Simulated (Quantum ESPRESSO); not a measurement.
# ordered Ga(1-x)Al(x)N in the cubic cell, stepped through the share x of Al, part 3 of 7

Wanted: a table for ordered Ga(1-x)Al(x)N in the cubic cell against the share x of Al, and what can be fitted to it.

Quantum ESPRESSO 7.5; plane-wave DFT, PBE, GBRV ultrasoft pseudopotentials.

So far. Step 2 (Variable-cell relaxation, 0):  The last row is no step: it is a fresh SCF in the final cell with a new plane-wave basis, +0 meV from the row before.

**4. Complex band structure, 0**

Level of this step: complex band structure by pwcond; plane-wave DFT, PBE, GBRV ultrasoft pseudopotentials (Quantum ESPRESSO).

pwcond with ikind = 0 solves for the decaying states at each energy.

File m0.cbs.in:

```
&inputcond
  outdir = './out'
  prefixl = 'm0.scf'
  band_file = 'm0.cbs'
  ikind = 0
  ewind = 4.0
  epsproj = 1e-05
  nz1 = 7
  energy0 = 5.6
  denergy = -0.2
/
3
  0.00000000 0.00000000 1.00000000
  0.50000000 0.00000000 1.00000000
  0.50000000 0.50000000 1.00000000
34
```

The run is started by

```console
$ OMP_NUM_THREADS=1 mpirun -n 4 pwcond.x -in m0.cbs.in > m0.cbs.out
```

The program printed:

```text
[banner, memory and clock lines left out]
Program PWCOND v.7.5 starts

          URL

     ./out/m0.scf.save/

     IMPORTANT: XC functional enforced from input :
     Exchange-correlation= PBE
                           (   1   4   3   4   0   0   0)
     Any further DFT definition will be discarded
     Please, verify this is what you really want

     Check: negative core charge=   -0.000002
     Reading collected, re-writing distributed wavefunctions

===== INPUT FILE containing the left lead =====

     GEOMETRY:

     lattice parameter (alat)  =       8.5958  a.u.
     the volume                =     635.1272 (a.u.)^3
     the cross section         =      73.8880 (a.u.)^2
     l of the unit cell        =       1.0000 (alat)
     number of atoms/cell      =            8
     number of atomic types    =            2

     crystal axes: (cart. coord. in units of alat)
               a(1) = (  1.0000  0.0000  0.0000 )
               a(2) = (  0.0000  1.0000  0.0000 )
               a(3) = (  0.0000  0.0000  1.0000 )

   Cartesian axes

     site n.     atom                  positions (alat units)
          1        Ga     tau(  1)=(  0.0000  0.0000  1.0000  )
          2        Ga     tau(  2)=(  0.5000  0.5000  1.0000  )
          3        Ga     tau(  3)=(  0.5000  0.0000  0.5000  )
          4        Ga     tau(  4)=(  0.0000  0.5000  0.5000  )
          5        N      tau(  5)=(  0.2500  0.2500  0.2500  )
          6        N      tau(  6)=(  0.7500  0.7500  0.2500  )
          7        N      tau(  7)=(  0.7500  0.2500  0.7500  )
          8        N      tau(  8)=(  0.2500  0.7500  0.7500  )

     nr1s                      =           36
     nr2s                      =           36
     nr3s                      =           36
     nr1sx                     =           36
     nr2sx                     =           36
     nr3sx                     =           36
     nr1                       =           40
     nr2                       =           40
     nr3                       =           40
     nr1x                      =           40
     nr2x                      =           40
     nr3x                      =           40

 _______________________________
  Radii of nonlocal spheres:

     type       ibeta     ang. mom.          radius (alat units)
       Ga         1         0                    0.2119
       Ga         2         0                    0.2119
       Ga         3         1                    0.2119
       Ga         4         1                    0.2119
       Ga         5         2                    0.2119
       Ga         6         2                    0.2119
       N          1         0                    0.1406
       N          2         0                    0.1406
       N          3         1                    0.1406
       N          4         1                    0.1406
----- General information -----

----- Complex band structure calculation -----

     nrx                       =           36
     nry                       =           36
     nz1                       =            7

     energy0               =         5.6E+00
     denergy               =        -2.0E-01
     nenergy               =         34
     ecut2d                =         4.0E+01
     ewind                 =         4.0E+00
     epsproj               =         1.0E-05

     number of k_|| points=    3
                       cryst. coord.
        k(    1) = (   0.0000000   0.0000000), wk =   0.3333333
        k(    2) = (   0.5000000   0.0000000), wk =   0.3333333
        k(    3) = (   0.5000000   0.5000000), wk =   0.3333333
----- Information about left lead -----

     nocros                   =           36
     noins                    =           68
     norb                     =          140
     norbf                    =          140
     nrz                      =           36

      iorb      type   ibeta   ang. mom.   m       position (alat)
        1        1       1        0        1   taunew(   1)=(  0.0000  0.0000  0.0000)
        2        1       2        0        1   taunew(   2)=(  0.0000  0.0000  0.0000)
        3        1       3        1        1   taunew(   3)=(  0.0000  0.0000  0.0000)
        4        1       3        1        2   taunew(   4)=(  0.0000  0.0000  0.0000)
        5        1       3        1        3   taunew(   5)=(  0.0000  0.0000  0.0000)
        6        1       4        1        1   taunew(   6)=(  0.0000  0.0000  0.0000)
        7        1       4        1        2   taunew(   7)=(  0.0000  0.0000  0.0000)
        8        1       4        1        3   taunew(   8)=(  0.0000  0.0000  0.0000)
        9        1       5        2        1   taunew(   9)=(  0.0000  0.0000  0.0000)
       10        1       5        2        2   taunew(  10)=(  0.0000  0.0000  0.0000)
       11        1       5        2        3   taunew(  11)=(  0.0000  0.0000  0.0000)
       12        1       5        2        4   taunew(  12)=(  0.0000  0.0000  0.0000)
       13        1       5        2        5   taunew(  13)=(  0.0000  0.0000  0.0000)
       14        1       6        2        1   taunew(  14)=(  0.0000  0.0000  0.0000)
       15        1       6        2        2   taunew(  15)=(  0.0000  0.0000  0.0000)
       16        1       6        2        3   taunew(  16)=(  0.0000  0.0000  0.0000)
       17        1       6        2        4   taunew(  17)=(  0.0000  0.0000  0.0000)
       18        1       6        2        5   taunew(  18)=(  0.0000  0.0000  0.0000)
       19        1       1        0        1   taunew(  19)=(  0.5000  0.5000  0.0000)
       20        1       2        0        1   taunew(  20)=(  0.5000  0.5000  0.0000)
       21        1       3        1        1   taunew(  21)=(  0.5000  0.5000  0.0000)
       22        1       3        1        2   taunew(  22)=(  0.5000  0.5000  0.0000)
       23        1       3        1        3   taunew(  23)=(  0.5000  0.5000  0.0000)
       24        1       4        1        1   taunew(  24)=(  0.5000  0.5000  0.0000)
       25        1       4        1        2   taunew(  25)=(  0.5000  0.5000  0.0000)
       26        1       4        1        3   taunew(  26)=(  0.5000  0.5000  0.0000)
       27        1       5        2        1   taunew(  27)=(  0.5000  0.5000  0.0000)
       28        1       5        2        2   taunew(  28)=(  0.5000  0.5000  0.0000)
       29        1       5        2        3   taunew(  29)=(  0.5000  0.5000  0.0000)
       30        1       5        2        4   taunew(  30)=(  0.5000  0.5000  0.0000)
       31        1       5        2        5   taunew(  31)=(  0.5000  0.5000  0.0000)
       32        1       6        2        1   taunew(  32)=(  0.5000  0.5000  0.0000)
[...]
70        1       6        2        5   taunew(  70)=(  0.5000  0.0000  0.5000)
       71        1       1        0        1   taunew(  71)=(  0.0000  0.5000  0.5000)
       72        1       2        0        1   taunew(  72)=(  0.0000  0.5000  0.5000)
       73        1       3        1        1   taunew(  73)=(  0.0000  0.5000  0.5000)
       74        1       3        1        2   taunew(  74)=(  0.0000  0.5000  0.5000)
       75        1       3        1        3   taunew(  75)=(  0.0000  0.5000  0.5000)
       76        1       4        1        1   taunew(  76)=(  0.0000  0.5000  0.5000)
       77        1       4        1        2   taunew(  77)=(  0.0000  0.5000  0.5000)
       78        1       4        1        3   taunew(  78)=(  0.0000  0.5000  0.5000)
       79        1       5        2        1   taunew(  79)=(  0.0000  0.5000  0.5000)
       80        1       5        2        2   taunew(  80)=(  0.0000  0.5000  0.5000)
       81        1       5        2        3   taunew(  81)=(  0.0000  0.5000  0.5000)
       82        1       5        2        4   taunew(  82)=(  0.0000  0.5000  0.5000)
       83        1       5        2        5   taunew(  83)=(  0.0000  0.5000  0.5000)
       84        1       6        2        1   taunew(  84)=(  0.0000  0.5000  0.5000)
       85        1       6        2        2   taunew(  85)=(  0.0000  0.5000  0.5000)
       86        1       6        2        3   taunew(  86)=(  0.0000  0.5000  0.5000)
       87        1       6        2        4   taunew(  87)=(  0.0000  0.5000  0.5000)
       88        1       6        2        5   taunew(  88)=(  0.0000  0.5000  0.5000)
       89        2       1        0        1   taunew(  89)=(  0.7500  0.2500  0.7500)
       90        2       2        0        1   taunew(  90)=(  0.7500  0.2500  0.7500)
       91        2       3        1        1   taunew(  91)=(  0.7500  0.2500  0.7500)
       92        2       3        1        2   taunew(  92)=(  0.7500  0.2500  0.7500)
       93        2       3        1        3   taunew(  93)=(  0.7500  0.2500  0.7500)
       94        2       4        1        1   taunew(  94)=(  0.7500  0.2500  0.7500)
       95        2       4        1        2   taunew(  95)=(  0.7500  0.2500  0.7500)
       96        2       4        1        3   taunew(  96)=(  0.7500  0.2500  0.7500)
       97        2       1        0        1   taunew(  97)=(  0.2500  0.7500  0.7500)
       98        2       2        0        1   taunew(  98)=(  0.2500  0.7500  0.7500)
       99        2       3        1        1   taunew(  99)=(  0.2500  0.7500  0.7500)
      100        2       3        1        2   taunew( 100)=(  0.2500  0.7500  0.7500)
      101        2       3        1        3   taunew( 101)=(  0.2500  0.7500  0.7500)
      102        2       4        1        1   taunew( 102)=(  0.2500  0.7500  0.7500)
      103        2       4        1        2   taunew( 103)=(  0.2500  0.7500  0.7500)
      104        2       4        1        3   taunew( 104)=(  0.2500  0.7500  0.7500)
      105        1       1        0        1   taunew( 105)=(  0.0000  0.0000  1.0000)
      106        1       2        0        1   taunew( 106)=(  0.0000  0.0000  1.0000)
      107        1       3        1        1   taunew( 107)=(  0.0000  0.0000  1.0000)
      108        1       3        1        2   taunew( 108)=(  0.0000  0.0000  1.0000)
      109        1       3        1        3   taunew( 109)=(  0.0000  0.0000  1.0000)
      110        1       4        1        1   taunew( 110)=(  0.0000  0.0000  1.0000)
      111        1       4        1        2   taunew( 111)=(  0.0000  0.0000  1.0000)
      112        1       4        1        3   taunew( 112)=(  0.0000  0.0000  1.0000)
      113        1       5        2        1   taunew( 113)=(  0.0000  0.0000  1.0000)
      114        1       5        2        2   taunew( 114)=(  0.0000  0.0000  1.0000)
      115        1       5        2        3   taunew( 115)=(  0.0000  0.0000  1.0000)
      116        1       5        2        4   taunew( 116)=(  0.0000  0.0000  1.0000)
      117        1       5        2        5   taunew( 117)=(  0.0000  0.0000  1.0000)
      118        1       6        2        1   taunew( 118)=(  0.0000  0.0000  1.0000)
      119        1       6        2        2   taunew( 119)=(  0.0000  0.0000  1.0000)
      120        1       6        2        3   taunew( 120)=(  0.0000  0.0000  1.0000)
      121        1       6        2        4   taunew( 121)=(  0.0000  0.0000  1.0000)
      122        1       6        2        5   taunew( 122)=(  0.0000  0.0000  1.0000)
      123        1       1        0        1   taunew( 123)=(  0.5000  0.5000  1.0000)
      124        1       2        0        1   taunew( 124)=(  0.5000  0.5000  1.0000)
      125        1       3        1        1   taunew( 125)=(  0.5000  0.5000  1.0000)
      126        1       3        1        2   taunew( 126)=(  0.5000  0.5000  1.0000)
      127        1       3        1        3   taunew( 127)=(  0.5000  0.5000  1.0000)
      128        1       4        1        1   taunew( 128)=(  0.5000  0.5000  1.0000)
      129        1       4        1        2   taunew( 129)=(  0.5000  0.5000  1.0000)
      130        1       4        1        3   taunew( 130)=(  0.5000  0.5000  1.0000)
      131        1       5        2        1   taunew( 131)=(  0.5000  0.5000  1.0000)
      132        1       5        2        2   taunew( 132)=(  0.5000  0.5000  1.0000)
      133        1       5        2        3   taunew( 133)=(  0.5000  0.5000  1.0000)
      134        1       5        2        4   taunew( 134)=(  0.5000  0.5000  1.0000)
      135        1       5        2        5   taunew( 135)=(  0.5000  0.5000  1.0000)
      136        1       6        2        1   taunew( 136)=(  0.5000  0.5000  1.0000)
      137        1       6        2        2   taunew( 137)=(  0.5000  0.5000  1.0000)
      138        1       6        2        3   taunew( 138)=(  0.5000  0.5000  1.0000)
      139        1       6        2        4   taunew( 139)=(  0.5000  0.5000  1.0000)
      140        1       6        2        5   taunew( 140)=(  0.5000  0.5000  1.0000)
 ngper, shell number =          241          35
 ngper, n2d =          241         214
---  E-Ef =    5.6000000  k =    0.0000000   0.0000000
---  ie =          1  ik =          1
 Nchannels of the left tip =            2
 Right moving states:
   k1(2pi/a)   k2(2pi/a)   E-Ef (eV)
   0.3757545  -0.0000000   5.6000000
   0.3757545  -0.0000000   5.6000000
 Left moving states:
   k1(2pi/a)   k2(2pi/a)   E-Ef (eV)
  -0.3758124  -0.0000000   5.6000000
  -0.3758124  -0.0000000   5.6000000

---  E-Ef =    5.4000000  k =    0.0000000   0.0000000
---  ie =          2  ik =          1
 Nchannels of the left tip =            2
 Right moving states:
   k1(2pi/a)   k2(2pi/a)   E-Ef (eV)
   0.3506792  -0.0000000   5.4000000
   0.3506792  -0.0000000   5.4000000
 Left moving states:
   k1(2pi/a)   k2(2pi/a)   E-Ef (eV)
  -0.3507280  -0.0000000   5.4000000
  -0.3507280  -0.0000000   5.4000000
[... further energies and points left out ...]
---  E-Ef =   -0.8000000  k =    0.5000000   0.5000000
---  ie =         33  ik =          3
 Nchannels of the left tip =            0
 Right moving states:
   k1(2pi/a)   k2(2pi/a)   E-Ef (eV)
 Left moving states:
   k1(2pi/a)   k2(2pi/a)   E-Ef (eV)

---  E-Ef =   -1.0000000  k =    0.5000000   0.5000000
---  ie =         34  ik =          3
 Nchannels of the left tip =            4
 Right moving states:
   k1(2pi/a)   k2(2pi/a)   E-Ef (eV)
   0.4425376   0.0000000  -1.0000000
   0.4427968   0.0000000  -1.0000000
   0.4429425   0.0000000  -1.0000000
   0.4431333  -0.0000000  -1.0000000
 Left moving states:
   k1(2pi/a)   k2(2pi/a)   E-Ef (eV)
  -0.4425361   0.0000000  -1.0000000
  -0.4427954   0.0000000  -1.0000000
  -0.4429452  -0.0000000  -1.0000000
  -0.4431313   0.0000000  -1.0000000

Note: The following floating-point exceptions are signalling: IEEE_UNDERFLOW_FLAG
Note: The following floating-point exceptions are signalling: IEEE_UNDERFLOW_FLAG
Note: The following floating-point exceptions are signalling: IEEE_UNDERFLOW_FLAG
Note: The following floating-point exceptions are signalling: IEEE_UNDERFLOW_FLAG
```

Elapsed: 5.7 min, on 4 MPI ranks of Arm Neoverse V1, shared host; peak memory 0.4 GiB.

K across = (0, 0) in the cell's reciprocal vectors; values within 0.0025 1/Å of each other count once, columns are sorted by size at each energy, a dash where no further value was kept. The Im kz of the slowest decaying states by energy, zero at the highest filled level of the SCF mesh:

```
energy (eV)  decay 1 (Å⁻¹)  decay 2 (Å⁻¹)  decay 3 (Å⁻¹)
      -1.00          0.381          0.457          0.897
      -0.60          0.394          0.487          0.849
      -0.40          0.397          0.498          0.825
       0.00          0.013          0.016          0.398
       0.20          0.083          0.212          0.396
       0.60          0.119          0.354          0.388
       0.80          0.122          0.381          0.401
       1.20          0.102          0.364          0.474
       1.60           0.34          0.528          0.539
       1.80          0.325          0.534          0.538
       2.20          0.289          0.464          0.532
       2.40          0.267          0.424          0.528
       2.80          0.209          0.328          0.518
       3.00          0.169          0.264          0.512
       3.40          0.496          0.661           1.06
       3.80          0.477          0.675           0.99
       4.00          0.465          0.681          0.954
       4.40          0.439          0.689           0.88
       4.60          0.092          0.424          0.692
       5.00          0.189          0.387          0.695
       5.20          0.214          0.366          0.695
       5.60          0.245          0.314          0.607
```

K across = (1/2, 0) in the cell's reciprocal vectors; values within 0.0025 1/Å of each other count once, columns are sorted by size at each energy, a dash where no further value was kept. The Im kz of the slowest decaying states by energy, zero at the highest filled level of the SCF mesh:

```
energy (eV)  decay 1 (Å⁻¹)  decay 2 (Å⁻¹)  decay 3 (Å⁻¹)
      -1.00          0.255           1.02           1.64
      -0.60          0.239          0.337          0.961
      -0.40          0.307          0.366          0.932
       0.00          0.401           0.41          0.875
       0.20          0.427          0.436          0.849
       0.60          0.453          0.491          0.801
       0.80          0.462          0.512           0.78
       1.20          0.474          0.546          0.742
       1.60          0.478           0.57          0.709
       1.80          0.477          0.578          0.694
       2.20          0.468          0.591          0.667
       2.40          0.459          0.595          0.655
       2.80          0.434            0.6          0.634
       3.00          0.417          0.601          0.624
       3.40          0.372          0.599          0.605
       3.80          0.307          0.586          0.595
       4.00          0.263          0.576          0.591
       4.40          0.109          0.554          0.583
       4.60          0.543          0.578          0.789
       5.00          0.516          0.566          0.683
       5.20          0.501           0.56          0.622
       5.60          0.465          0.477          0.547
```

K across = (1/2, 1/2) in the cell's reciprocal vectors; values within 0.0025 1/Å of each other count once, columns are sorted by size at each energy, a dash where no further value was kept. Im kz of the slowest decaying states against energy, zero at the highest filled level of the SCF mesh:

```
energy (eV)  decay 1 (Å⁻¹)  decay 2 (Å⁻¹)  decay 3 (Å⁻¹)
      -1.00           0.13          0.168          0.174
      -0.80          0.115          0.519              -
      -0.60          0.177          0.686           0.69
      -0.40          0.218          0.771              -
      -0.20           0.25          0.825              -
       0.00          0.276          0.864              -
       0.20          0.298          0.893           1.34
       0.40          0.315          0.915           1.32
       0.60           0.33          0.932           1.29
       0.80          0.342          0.945           1.27
       1.00          0.352          0.955           1.24
       1.20          0.359          0.963              -
       1.40          0.365          0.969           1.19
       1.60          0.368          0.973           1.16
       1.80           0.37          0.975           1.14
       2.00          0.369          0.976              -
       2.20          0.367          0.976           1.09
       2.40          0.362          0.975           1.06
       2.60          0.355          0.973           1.04
       2.80          0.346           0.97           1.01
       3.00          0.334          0.966          0.986
       3.20           0.32          0.961           2.17
       3.40          0.301          0.935              -
       3.60          0.279          0.909           0.95
       3.80          0.251          0.883          0.943
       4.00          0.215          0.857          0.935
       4.20          0.165          0.831          0.927
       4.40          0.081          0.803          0.918
       4.60          0.776          0.909           2.14
       4.80          0.748          0.899           2.13
       5.00          0.719          0.888           2.13
       5.20          0.689          0.877           2.12
       5.40          0.658          0.865           2.12
       5.60          0.625          0.852           2.12
```

(Part 3 of 7 ends here.)

[Logs are printed without paths, hosts, clocks, repeated set-up lines and the standing remarks that a program may print on its own settings, such as how far it seeks lower states.]

[Hosts, paths, dates, database ids (printed as entryN), source tags and the programs' standing remarks are cut or masked in the printed files.]

[Maps of the electrostatic potential energy from the unnamed code leave out the sawtooth potential of an applied field or a dipole correction, so their vacuum need not be flat; planar profiles and work functions include it.]
